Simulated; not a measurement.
# Simulated STM of 1T-BiSeBr, 2 layers, AA, part 2 of 3

Wanted: filled- and empty-state images of 1T-BiSeBr, 2 layers, AA.

Plane-wave DFT, r2SCAN-D4, built-in PAW (the session's first sound run).

So far. Step 2 (Relaxing the slab): The lattice constant a goes from 4.220 to 4.137 Å.

## 3. Images and spectra

This step: plane-wave DFT, r2SCAN-D4, built-in PAW; Tersoff-Hamann images.

In the Tersoff-Hamann model the current follows the density of the states between the Fermi level and the bias, at the tip's place. That density is a faint tail, so the mesh is dense, empty bands are added and converged tightly, and narrow windows give the spectrum.

The cell differs from the one that the last finished run ended in (c 49.360 → 26.962 Å).

The input, input.yaml:

```yaml
crystal:
  lattice:
    - [4.1368766983, 0.0, 0.0]
    - [-2.0684383492, 3.5826403131, 0.0]
    - [0.0, 0.0, 26.9616396089]
  atoms:
    - { symbol: Br, position: [0.6666666667, 0.3333333333, 0.315262726] }
    - { symbol: Bi, position: [0.0, 0.0, 0.3861470993] }
    - { symbol: Se, position: [0.3333333333, 0.6666666667, 0.4434052283] }
    - { symbol: Br, position: [0.6666666667, 0.3333333333, 0.5566563139] }
    - { symbol: Bi, position: [0.0, 0.0, 0.6275217548] }
    - { symbol: Se, position: [0.3333333333, 0.6666666667, 0.684737274] }
kpoints:
  mp_grid: { grid: [18, 18, 1] }
hamiltonian:
  xc: r2scan
  dispersion: d4
scf:
  occupations: { method: fermi_dirac, width: 0.05 }
  convergence: { dr2_threshold: 1.0e-09 }
  n_extra_bands: 13
efield:
  axis: 3
  dipole_correction: true
  ramp_position: 0.97
  ramp_width: 0.06
output:
  band_densities:
    - { e_range: [-0.8, 0] }
    - { e_range: [-2.0, 0] }
    - { e_range: [-3.0, 0] }
    - { e_range: [0, 0.8] }
    - { e_range: [0, 2.0] }
    - { e_range: [0, 3.0] }
    - { e_range: [-3.0, -2.8] }
    - { e_range: [-2.8, -2.6] }
    - { e_range: [-2.6, -2.4] }
    - { e_range: [-2.4, -2.2] }
    - { e_range: [-2.2, -2.0] }
    - { e_range: [-2.0, -1.8] }
    - { e_range: [-1.8, -1.6] }
    - { e_range: [-1.6, -1.4] }
    - { e_range: [-1.4, -1.2] }
    - { e_range: [-1.2, -1.0] }
    - { e_range: [-1.0, -0.8] }
    - { e_range: [-0.8, -0.6] }
    - { e_range: [-0.6, -0.4] }
    - { e_range: [-0.4, -0.2] }
    - { e_range: [-0.2, 0.0] }
    - { e_range: [0.0, 0.2] }
    - { e_range: [0.2, 0.4] }
    - { e_range: [0.4, 0.6] }
    - { e_range: [0.6, 0.8] }
    - { e_range: [0.8, 1.0] }
    - { e_range: [1.0, 1.2] }
    - { e_range: [1.2, 1.4] }
    - { e_range: [1.4, 1.6] }
    - { e_range: [1.6, 1.8] }
    - { e_range: [1.8, 2.0] }
    - { e_range: [2.0, 2.2] }
    - { e_range: [2.2, 2.4] }
    - { e_range: [2.4, 2.6] }
    - { e_range: [2.6, 2.8] }
    - { e_range: [2.8, 3.0] }
  band_residual_tolerance: 0.0001
  dos: { projected: true, e_range: [-5, 4] }
  write_potential: true
  write_density: true
  volumetric_format: npy
```

Started as:

```sh
dft run input.yaml --threads 4 --pin off --max-ram 6144MiB --backend cpu --events-out ev --progress --plain --runs-dir out
```

Numbers of over 12 decimals in the logs are rounded to 6 here.

The program printed:

```text
[...]
Crystal: 6 atoms, lattice volume = 399.597 Å³
Basis set: ecut = 500 eV, 10089 PW (Γ), exchange–correlation on 128×128×800 points (64 copies of the dense FFT grid, shifted against one another)
Bands: 51, of which v1, the nominal top of the filled ones, is band 38 counted from 1 (37 counted from 0)
Symmetry: 6 space group operations
[...]
k-points: 37 of 324 (time reversal used)
[...]
SCF iter   1: F=—  HF=-41368.406510 eV  |F-HF|=—  |Δ(HF+E_count)|=         —  Δρ=2.89e-3  dr2=9.56e-2  dr2_τ=1.61e-2  ethr=1.77e-3  p=0.035 e·Å  D=1.59e-2 V/Å  ΔV_dip=-0.43 eV  dr2_dipole=1.87e-3  V_vac-E_F(+/−)=5.43/5.86 eV  ⟨swp⟩=11.5  Hψ=10098  notcnv=0  defer=47
efield: sawtooth ramp at fractional position 0.9700 (set: `efield.ramp_position`, or a place that a band, a saddle search or an elastic batch's reference lends), width 0.0600; the density the first Hamiltonian is built on has a dipole p = 0.035 e·Å; the dipole correction subtracts the counter field D = 1.59e-2 V/Å, which shifts the + side's vacuum level by -0.43 eV against the − side's; the planar-averaged density in the ramp window peaks in size at 8.5e-6 e/Å³
[...]
SCF iter   2: F=—  HF=-41368.413990 eV  |F-HF|=—  |Δ(HF+E_count)|=   7.48e-3  Δρ=1.45e-3  dr2=2.59e-2  dr2_τ=1.12e-3  ethr=1.26e-4  p=0.060 e·Å  D=2.71e-2 V/Å  ΔV_dip=-0.73 eV  dr2_dipole=3.10e-6  V_vac-E_F(+/−)=5.19/5.92 eV  ⟨swp⟩=2.9  Hψ=3070  notcnv=0  defer=251
[...]
SCF iter  14: F=-41368.413854 eV  HF=-41368.413854 eV  |F-HF|=1.46e-11  |Δ(HF+E_count)|=   2.53e-9  Δρ=4.23e-8  dr2=4.21e-11  dr2_τ=3.22e-13  ethr=1.00e-12  p=0.063 e·Å  D=2.84e-2 V/Å  ΔV_dip=-0.77 eV  dr2_dipole=1.22e-14  V_vac-E_F(+/−)=5.15/5.92 eV  ⟨swp⟩=8.1  Hψ=6520  notcnv=0
SCF 1 converged in 14 iterations: F = -41368.413854 eV  dr2 = 4.21e-11
[...]
SCF converged after 14 iterations
[...]
Free energy (F): -41368.413854 eV
[...]
Internal energy: -41368.413854 eV  (E = F + TS)
E sigma→0 (E₀):  -41368.413854 eV
Entropy (-TS):   -0.000000 eV (-0.000 meV/atom)
Fermi energy:    0.194943 eV
Dipole field:    D = 0.028421 V/Å  (p = 0.062763 e·Å, saw-weighted, corrected)
Work function:   Φ+ = 5.1504 eV   Φ− = 5.9167 eV
Levels:          The Fermi level and band energies are counted from a zero that moves with the ramp; work functions are not
[...]
--- Band table (eV; the first three rows and the last of 37) ---
  k-point 0: bands = [... 34 lower, -1.5253, -1.5253, -1.5028, -0.8339, 0.8911, 1.2603, 2.0559, 2.0559, ... 9 higher]
  k-point 1: bands = [... 34 lower, -1.6694, -1.5329, -1.3374, -0.7504, 1.0154, 1.4004, 2.0507, 2.1076, ... 9 higher]
  k-point 2: bands = [... 34 lower, -1.8194, -1.5566, -1.1546, -0.6730, 1.2898, 1.6987, 2.0847, 2.2474, ... 9 higher]
  k-point 36: bands = [... 34 lower, -2.1507, -1.8922, -1.5757, -1.0663, 2.5324, 2.9993, 3.2040, 3.5694, ... 9 higher]
--- Band densities, each state counted as filled ---
  window                                       electrons  max residual (eV)  cut levels
  e_range: [-0.8, 0]                            0.000000                  -           0
  e_range: [-2, 0]                              4.845679             1.5e-6           0
  e_range: [-3, 0]                             12.845679             1.8e-6           0
  e_range: [0, 0.8]                             0.006173             4.3e-6           0
  e_range: [0, 2]                               2.080247             1.8e-5           0
  e_range: [0, 3]                               7.969136             1.8e-5           0
  e_range: [-3, -2.8]                           1.172840             1.4e-6           0
  e_range: [-2.8, -2.6]                         1.888889             1.7e-6           0
  e_range: [-2.6, -2.4]                         1.240741             1.3e-6           0
  e_range: [-2.4, -2.2]                         1.746914             1.4e-6           0
  e_range: [-2.2, -2]                           1.950617             1.8e-6           0
  e_range: [-2, -1.8]                           1.148148             1.0e-6           0
  e_range: [-1.8, -1.6]                         0.975309             1.5e-6           0
  e_range: [-1.6, -1.4]                         0.777778             1.4e-6           0
  e_range: [-1.4, -1.2]                         1.160494             1.4e-6           0
  e_range: [-1.2, -1]                           0.339506             1.3e-6           0
  e_range: [-1, -0.8]                           0.444444             1.4e-6           0
  e_range: [-0.8, -0.6]                         0.000000                  -           0
  e_range: [-0.6, -0.4]                         0.000000                  -           0
  e_range: [-0.4, -0.2]                         0.000000                  -           0
  e_range: [-0.2, 0]                            0.000000                  -           0
  e_range: [0, 0.2]                             0.000000                  -           0
  e_range: [0.2, 0.4]                           0.000000                  -           0
  e_range: [0.4, 0.6]                           0.000000                  -           0
  e_range: [0.6, 0.8]                           0.006173             4.3e-6           0
  e_range: [0.8, 1]                             0.037037             4.5e-6           0
  e_range: [1, 1.2]                             0.080247             5.3e-6           0
  e_range: [1.2, 1.4]                           0.185185             1.1e-5           0
  e_range: [1.4, 1.6]                           0.500000             1.2e-5           0
  e_range: [1.6, 1.8]                           0.481481             1.2e-5           0
  e_range: [1.8, 2]                             0.790123             1.8e-5           0
  e_range: [2, 2.2]                             0.870370             1.4e-5           0
  e_range: [2.2, 2.4]                           1.358025             1.6e-5           0
  e_range: [2.4, 2.6]                           0.740741             1.4e-5           0
  e_range: [2.6, 2.8]                           1.666667             1.4e-5           0
  e_range: [2.8, 3]                             1.253086             1.5e-5           0
```

It took 2.4 min on 4 threads of Arm Neoverse N1, shared host; peak memory 2.1 GiB.

The column dr2 measures how far the density is from self-consistency, as an energy; F and HF (Harris–Foulkes) agree once it is small.

Numbers from this step:

- dipole along the normal: 0.06276 e·Å
- decay constant at -2 V: 1.406 Å⁻¹
- decay constant at -3 V: 1.478 Å⁻¹
- decay constant at +0.8 V: 1.060 Å⁻¹
- decay constant at +2 V: 1.055 Å⁻¹
- decay constant at +3 V: 1.044 Å⁻¹
- step between the vacuum levels: -0.7663 eV

Tip height over the top atom over a1 and a2. Constant current at the density 1.174e-08 e/Å^3, sample bias +0.8 V.

Ten even steps from '0' (3.79 Å) to '9' (4.09 Å):
```
9988654444568899
9886543334568899
8865321123568899
8653210123568888
7542100124578888
6431000134678887
5431111345678876
5432223456778776
5443344567777776
6555556677787776
7666677777887777
8888888887778888
8888888877778888
9999888777778889
9999887666678899
9998876555678899
```
Columns: a1 from 0 to 0.938; rows upwards: a2 from 0 to 0.938.

Tip height over the top atom over a1 and a2. Constant current at the density 4.403e-04 e/Å^3, sample bias +2 V.

Values in Å, 16 rows by 16 columns:
```
2.34 2.36 2.40 2.44 2.50 2.54 2.58 2.59 2.59 2.58 2.54 2.50 2.44 2.40 2.36 2.34
2.36 2.40 2.45 2.51 2.56 2.61 2.64 2.65 2.64 2.61 2.56 2.51 2.45 2.40 2.36 2.35
2.39 2.44 2.51 2.57 2.62 2.66 2.68 2.68 2.66 2.62 2.57 2.51 2.44 2.39 2.37 2.37
2.43 2.50 2.56 2.62 2.67 2.70 2.71 2.70 2.67 2.62 2.56 2.50 2.43 2.39 2.37 2.39
2.47 2.54 2.61 2.66 2.70 2.72 2.72 2.70 2.66 2.61 2.54 2.47 2.42 2.38 2.38 2.42
2.51 2.58 2.64 2.68 2.71 2.72 2.71 2.68 2.64 2.58 2.51 2.44 2.40 2.38 2.40 2.44
2.53 2.59 2.65 2.68 2.70 2.70 2.68 2.65 2.59 2.53 2.47 2.41 2.38 2.38 2.41 2.47
2.54 2.59 2.64 2.66 2.67 2.66 2.64 2.59 2.54 2.48 2.42 2.38 2.36 2.38 2.42 2.48
2.53 2.58 2.61 2.62 2.62 2.61 2.58 2.53 2.48 2.42 2.38 2.35 2.35 2.38 2.42 2.48
2.51 2.54 2.56 2.57 2.56 2.54 2.51 2.47 2.42 2.38 2.35 2.34 2.35 2.38 2.42 2.47
2.47 2.50 2.51 2.51 2.50 2.47 2.44 2.41 2.38 2.35 2.34 2.34 2.35 2.38 2.41 2.44
2.43 2.44 2.45 2.44 2.43 2.42 2.40 2.38 2.36 2.35 2.35 2.35 2.36 2.38 2.40 2.42
2.39 2.40 2.40 2.39 2.39 2.38 2.38 2.38 2.38 2.38 2.38 2.38 2.38 2.38 2.38 2.39
2.36 2.36 2.36 2.37 2.37 2.38 2.40 2.41 2.42 2.42 2.42 2.41 2.40 2.38 2.37 2.37
2.34 2.34 2.35 2.37 2.39 2.42 2.44 2.47 2.48 2.48 2.47 2.44 2.42 2.39 2.37 2.35
2.34 2.34 2.36 2.39 2.43 2.47 2.51 2.53 2.54 2.53 2.51 2.47 2.43 2.39 2.36 2.34
```
Columns: a1 from 0 to 0.938; rows upwards: a2 from 0 to 0.938.

Tip height over the top atom over a1 and a2. Constant current at the density 1.291e-03 e/Å^3, sample bias +3 V.

Ten even steps from '_' (2.15 Å) to '@' (2.71 Å):
```
__..--==**####%%%%####**==--..__
..--==**##%%%%%%%%%%##**==--....
--==**##%%@@@@@@@@%%##**==--::::
==**##%%@@@@@@@@@@%%##**==--::--
++##%%@@@@@@@@@@@@%%##++==----==
**##%%@@@@@@@@@@%%##**++==--==++
##%%%%@@@@@@@@%%%%##**========**
##%%%%@@@@@@%%%%##**++======++**
####%%%%%%%%####**++========++**
**##########****++====--====++**
++********++++======----======++
================================
--------------============------
......::::--====++++++====--::::
____..::--==++********++==--::..
____..--==++**######**++==--..__
```
Columns: a1 from 0 to 0.938; rows upwards: a2 from 0 to 0.938.

Tip height over the top atom over a1 and a2. Constant current at the density 8.226e-06 e/Å^3, sample bias -3 V.

Ten even steps from '_' (3.84 Å) to '@' (4.18 Å):
```
__..::--==++**####**++==--::..__
..::--++**##%%%%%%##**++--::..__
::--++**##%%@@@@%%##**++--::....
--==**##%%@@@@@@%%##**==--::..::
==++##%%@@@@@@@@%%##++==::....::
++**%%@@@@@@@@@@%%**++--::..::--
++##%%@@@@@@@@%%##++==::....::==
++##%%%%%%%%%%##++==::......::==
++**########**++==::..____..::==
++++******++++==::..______..::==
====++++====--::..________..::--
----------::::....______....::::
::::::::::....................::
............::::::::::::::......
______..::::--========--::::..__
____..::--==++++++++++==--::..__
```
Columns: a1 from 0 to 0.938; rows upwards: a2 from 0 to 0.938.

Density over a1 and a2. Constant height 4 Å over the top atom, sample bias +2 V.

Ten even steps from '_' (1.69 × 1e-5 e/Å³) to '@' (2.47 × 1e-5 e/Å³):
```
____..::--==++++++++==--::..____
__..::--++**######**++--::..____
..::--++**%%%%%%%%**++--::..____
::--++**%%@@@@@@%%**++--::......
--==**%%@@@@@@@@%%**==--........
--++##%%@@@@@@%%##++--::......::
==++##%%@@@@%%##++==::........::
==++##%%%%%%##++==--::..__..::--
==++********++==--::..____..::--
--==++++++==--::::..______..::::
------------::....________....::
::::::::::......__________......
................................
________........::::::........__
________....::::----::::....____
______..::----======----::..____
```
Columns: a1 from 0 to 0.938; rows upwards: a2 from 0 to 0.938.

Table of local density of states 4 A over the top atom by energy, zero at the Fermi level of the run, which the smearing sets inside the gap; values in e/(Å³ eV):

| energy (eV) | mean over the cell | over Se (atom 6) | over Bi (atom 5) |
| --- | --- | --- | --- |
| -2.90 | 1.6e-6 | 2.3e-6 | 1.1e-6 |
| -2.70 | 1.1e-5 | 2.0e-5 | 7.4e-6 |
| -2.30 | 3.1e-6 | 5.6e-6 | 1.8e-6 |
| -2.10 | 2.7e-6 | 5.2e-6 | 1.3e-6 |
| -1.70 | 2.9e-6 | 5.5e-6 | 1.8e-6 |
| -1.50 | 4.4e-6 | 8.1e-6 | 2.4e-6 |
| -1.30 | 8.7e-6 | 1.4e-5 | 6.2e-6 |
| -0.90 | 4.2e-7 | 5.8e-7 | 3.4e-7 |
| -0.70 | 0 | 0 | 0 |
| -0.50 | 0 | 0 | 0 |
| -0.10 | 0 | 0 | 0 |
| 0.10 | 0 | 0 | 0 |
| 0.50 | 0 | 0 | 0 |
| 0.70 | 5.9e-8 | 4.1e-8 | 7.3e-8 |
| 0.90 | 4.9e-7 | 3.8e-7 | 5.8e-7 |
| 1.30 | 8.4e-6 | 8.7e-6 | 8.1e-6 |
| 1.50 | 2.8e-5 | 3.5e-5 | 2.4e-5 |
| 1.70 | 2.3e-5 | 3.2e-5 | 1.9e-5 |
| 2.10 | 3.1e-5 | 3.6e-5 | 2.7e-5 |
| 2.30 | 3.8e-5 | 4.5e-5 | 2.6e-5 |
| 2.70 | 4.5e-5 | 6.9e-5 | 2.6e-5 |
| 2.90 | 4.0e-5 | 4.3e-5 | 4.2e-5 |

States from -0.8 to 0 eV. The planar mean of the window's density stays at 0 e/Å³ for height over the top atom from 1.5 to 7 Å.

Projected DOS per atom over height of the atomic layer and energy from the Fermi level. Layers: Br Bi Se Br Bi Se from below.

Values in states/eV, 22 rows by 6 columns, each cell a mean:
```
0.23 1.09 0.61 0.06 0.18 0.09
0.29 1.67 0.82 0.14 0.62 0.31
0.41 2.34 1.05 0.38 2.07 1.07
0.23 1.48 0.54 0.35 2.14 0.97
0.28 1.52 0.51 0.27 1.63 0.62
0.08 0.48 0.11 0.25 1.46 0.48
0.03 0.19 0.03 0.08 0.53 0.13
0.00 0.01 0.00 0.02 0.15 0.03
0.00 0.00 0.00 0.00 0.00 0.00
0.00 0.00 0.00 0.00 0.00 0.00
0.00 0.00 0.00 0.00 0.00 0.00
0.13 0.10 0.45 0.02 0.01 0.02
0.82 0.43 1.39 0.16 0.08 0.33
0.49 0.22 0.86 0.83 0.43 1.51
2.50 0.27 2.79 0.75 0.22 1.00
1.97 0.18 1.36 1.70 0.22 1.97
1.55 0.27 0.55 2.54 0.29 2.42
1.32 0.49 0.52 1.08 0.24 0.48
1.85 0.95 0.89 1.32 0.50 0.51
1.01 0.74 0.66 1.89 0.91 0.82
0.72 0.67 0.59 1.15 0.74 0.60
0.76 0.88 0.71 0.83 0.70 0.54
```
Columns: height of the atomic layer (Å) from 8.5 to 18.5 (not evenly spaced); rows upwards: energy from the Fermi level (eV) from -4.97 to 3.92.

Band density in the ca plane at fractional y = 0.000, with atoms of Bi within 0.2 Å of it.

Ten even steps from '0' (-0.038 Å⁻³) to '9' (0.077 Å⁻³), each cell a mean:
```
33333333333333334893464333333333335872453333
33333333333333334588654444433333334686543343
33333333333334444456544555443333333455433444
33333333333344555434445777543334444333334555
33333333333345776433456898643344554433345666
33333333333345786533457898654345655433345676
33333333333345665433446787643334554333345665
33333333333334444444445666543334443344434454
33333333333333333477654444433333333576543444
33333333333333334796554344333333334784543333
33333333333333335891374333333333335960453333
```
Columns run along c (16.0 Å, from fractional 0.12 to 0.71 of the cell), rows up along a (4.1 Å). Atoms in or near the plane, at fractional coordinates: Bi at (0.39, 0.00), Bi at (0.63, 0.00).

Band density in the ca plane at fractional y = 0.000, with atoms of Bi within 0.2 Å of it.

Ten even steps from '0' (-0.01 Å⁻³) to '9' (0.14 Å⁻³), each cell a mean:
```
00000000000011112562342111111011112651431111
00000000000111112365432222111111112465322222
00000000000112332234433443211112222233333443
00000000001124565322235666421123543211235665
00000000001135897421236898532235775211246887
00000000001136997421236898632236875311246897
00000000001125776321235787532124664211245776
00000000000123443222334554321123332222334554
00000000000111222345433332211111212345332332
00000000000011112464332211111111112563321111
00000000000001112560352111111001113640441111
```
Columns run along c (16.0 Å, from fractional 0.12 to 0.71 of the cell), rows up along a (4.1 Å). Atoms in or near the plane, at fractional coordinates: Bi at (0.39, 0.00), Bi at (0.63, 0.00).

Band density in the ca plane at fractional y = 0.000, with atoms of Bi within 0.2 Å of it.

Ten even steps from '0' (-0.01 × 1e-4 Å⁻³) to '9' (6.10 × 1e-4 Å⁻³), each cell a mean:
```
00000000000000000000000000000000000002489222
00000000000000000000000000000000000001256300
00000000000000000000000000000000000000122100
00000000000000000000000000000000000000000000
00000000000000000000000000000000000000000000
00000000000000000000000000000000000000000000
00000000000000000000000000000000000000000000
00000000000000000000000000000000000000011100
00000000000000000000000000000000000001234200
00000000000000000000000000000000000001378311
00000000000000000000000000000000000012499233
```
Columns run along c (16.0 Å, from fractional 0.05 to 0.65 of the cell), rows up along a (4.1 Å). Atoms in or near the plane, at fractional coordinates: Bi at (0.39, 0.00), Bi at (0.63, 0.00).

Over the biases and setpoints the corrugation runs from 0.18 to 0.89 Å.

(Part 2 of 3 ends here.)

[Logs are printed without paths, hosts, clocks, repeated set-up lines and the standing remarks that a program may print on its own settings, such as how far it seeks lower states.]

[Hosts, paths, dates, database ids (printed as entryN), source tags and the programs' standing remarks are cut or masked in the printed files.]
